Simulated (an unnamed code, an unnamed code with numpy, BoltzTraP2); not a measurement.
## RbSrBr3 (invented, perovskite type): Seebeck coefficient, 300 K against p-type doping, fitted and tested on a withheld row

System: RbSrBr3 (invented, perovskite type), 1 Rb, 1 Sr and 3 Br in the cell, space group Pm-3m. Cell as run: a = 5.997, b = 5.997, c = 5.997 Å, angles 90.0, 90.0, 90.0°, 5 atoms. From the study “RbSrBr3 (invented, perovskite type): band edges, effective masses and transport”.

Method: DFT PBE, scalar-relativistic, plane waves, PAW (unnamed code). Settings shared by all rows: cutoff 420 eV. The valence top is 3-fold degenerate, so holes have several branches whose masses depend on direction. Spin–orbit coupling, left out here, would split a branch off, which lowers the hole density of states and the p-type Seebeck coefficient. Semilocal functionals usually give gaps that are too small, and light masses that are too light along with them. Spin–orbit coupling is left out, which can shift and split bands of the heavier elements. The structure was built on a prototype and is not known to exist; its stability against other structures was not tested.

Boltzmann transport in rigid bands with a constant relaxation time, without phonon drag. Mean of the diagonal.

The table, with one value held back:

| p-type doping (cm⁻³) | Seebeck coefficient, 300 K (μV/K) |
| --- | --- |
| 1.000e17 | ? |
| 1.000e18 | 736.7 |
| 3.000e18 | 642.1 |
| 1.000e19 | 538.3 |
| 3.000e19 | 443.7 |
| 1.000e20 | 340.0 |
| 3.000e20 | 245.8 |
| 1.000e21 | 144.8 |

**Question.** Fit the rows given and predict the Seebeck coefficient, 300 K at p-type doping = 1.000e17 cm⁻³.

**Law.** For a non-degenerate semiconductor the Seebeck coefficient moves by (k/e) ln 10 = 198 μV/K for each decade of carriers, a straight line in log10 n. Only rows with |S| over 200 μV/K (a picked bound, near the onset of degeneracy) and past any maximum of |S| are used. In symbols, S = c0 + c1 log10 n, with Seebeck coefficient, 300 K in μV/K.

**Fit.** Least squares on 6 rows: the means are 19.2385 for log10 n and 491.1 for the value; the sums about the means are Sxx = 4.34129 and Sxy = -860.591. So c1 = Sxy/Sxx = -198.234 and c0 = 491.1 − c1 × 19.2385 = 4304.82.

| p-type doping (cm⁻³) | log10 n | computed | fit | computed − fit |
| --- | --- | --- | --- | --- |
| 1.000e18 | 18 | 736.7 | 736.61 | 0.09 |
| 3.000e18 | 18.477 | 642.1 | 642.05 | 0.05 |
| 1.000e19 | 19 | 538.3 | 538.37 | -0.07 |
| 3.000e19 | 19.477 | 443.7 | 443.82 | -0.12 |
| 1.000e20 | 20 | 340.0 | 340.14 | -0.14 |
| 3.000e20 | 20.477 | 245.8 | 245.58 | 0.22 |

The slope is -198 μV/K a decade, 100 % of the non-degenerate 198.

**Prediction.** At p-type doping = 1.000e17 cm⁻³, log10 n = 17, so the law predicts 934.84 μV/K. The computed value is 935.1 μV/K, 0.26 above the prediction (under 0.1 % of it). The row lies beyond the fitted rows, so this is an extrapolation. The miss is 2 times the rms residual of the fit, 0.13.

Measured cost of this study's runs, whether or not they are used above (unnamed code, PBE, RbSrBr3, 5 atoms, k-mesh 4×4×4, cutoff 420 eV), all on 4 threads of Intel Xeon 6975P-C (Granite Rapids), shared host:

| run | dense mesh | runs | wall time |
| --- | --- | --- | --- |
| SCF | – | 2 | 0.68 to 0.72 s each |
| cell relaxation | – | 3 | 1.5 to 4.6 s each |
| SCF, dense-mesh levels and bands, from a saved state | 8×8×8 | 1 | 3.1 s |
| SCF and states at listed k-points, from a saved state | – | 1 | 7.1 s |

[Hosts, paths, dates, database ids (printed as entryN), source tags and the programs' standing remarks are cut or masked in the printed files.]
